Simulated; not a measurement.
# Calculated records

```cif
data_ga2ses
_symmetry_space_group_name_H-M 'P 1'
_symmetry_Int_Tables_number 1
_cell_length_a 3.6824
_cell_length_b 3.6824
_cell_length_c 38.3570
_cell_angle_alpha 90.000
_cell_angle_beta 90.000
_cell_angle_gamma 120.000
_cell_volume 450.45
loop_
_atom_site_label
_atom_site_type_symbol
_atom_site_fract_x
_atom_site_fract_y
_atom_site_fract_z
_atom_site_occupancy
Se1 Se 0.33333 0.66667 0.23464 1
Ga2 Ga 0.00000 0.00000 0.26647 1
Ga3 Ga 0.00000 0.00000 0.33026 1
S4 S 0.33333 0.66667 0.35751 1
Se5 Se 0.66667 0.33333 0.43831 1
Ga6 Ga 0.33333 0.66667 0.47004 1
Ga7 Ga 0.33333 0.66667 0.53381 1
S8 S 0.66667 0.33333 0.56104 1
Se9 Se 0.33333 0.66667 0.64251 1
Ga10 Ga 0.00000 0.00000 0.67422 1
Ga11 Ga 0.00000 0.00000 0.73802 1
S12 S 0.33333 0.66667 0.76536 1
_calc_subject '3-layer Ga2SSe (AB) in a perpendicular field'
_calc_method 'plane-wave DFT, PBE-D3(BJ), built-in PAW (and 2 further levels or steps)'
_calc_program 'unnamed code'
_calc_settings_of_one_run 'cutoff 420 eV, 18×18×1 k-mesh, Fermi-Dirac occupations, smearing width 0.02585 eV, 3 layers, stack 3-layer Ga2SSe (AB), PAW set soft 2'
_calc_cost '11 runs, 17 min in all on 4 threads of Intel Xeon Platinum 8488C (Sapphire Rapids), shared host (the runs of this entry)'
_calc_notes 'The program’s warnings: xc potential rough in thin density. Semilocal functionals give gaps that are too small, and excitons are not included. Spin-orbit coupling is left out.'
_calc_gap_without_field '1.39 eV'
_calc_ionisation_energy_upper_face '5.85 eV'
_calc_electron_affinity_upper_face '4.47 eV'
_calc_step_between_the_vacuum_levels '0.729 eV'
_calc_equivalent_conductor_thickness_atoms_held '19.7 Å'
_calc_equivalent_conductor_thickness_atoms_relaxed '20.0 Å'
```

[Logs are printed without paths, hosts, clocks, repeated set-up lines and the standing remarks that a program may print on its own settings, such as how far it seeks lower states.]

[Hosts, paths, dates, database ids (printed as entryN), source tags and the programs' standing remarks are cut or masked in the printed files.]

[Maps of the electrostatic potential energy from the program leave out the sawtooth potential of an applied field or a dipole correction, so their vacuum need not be flat; planar profiles and work functions include it.]
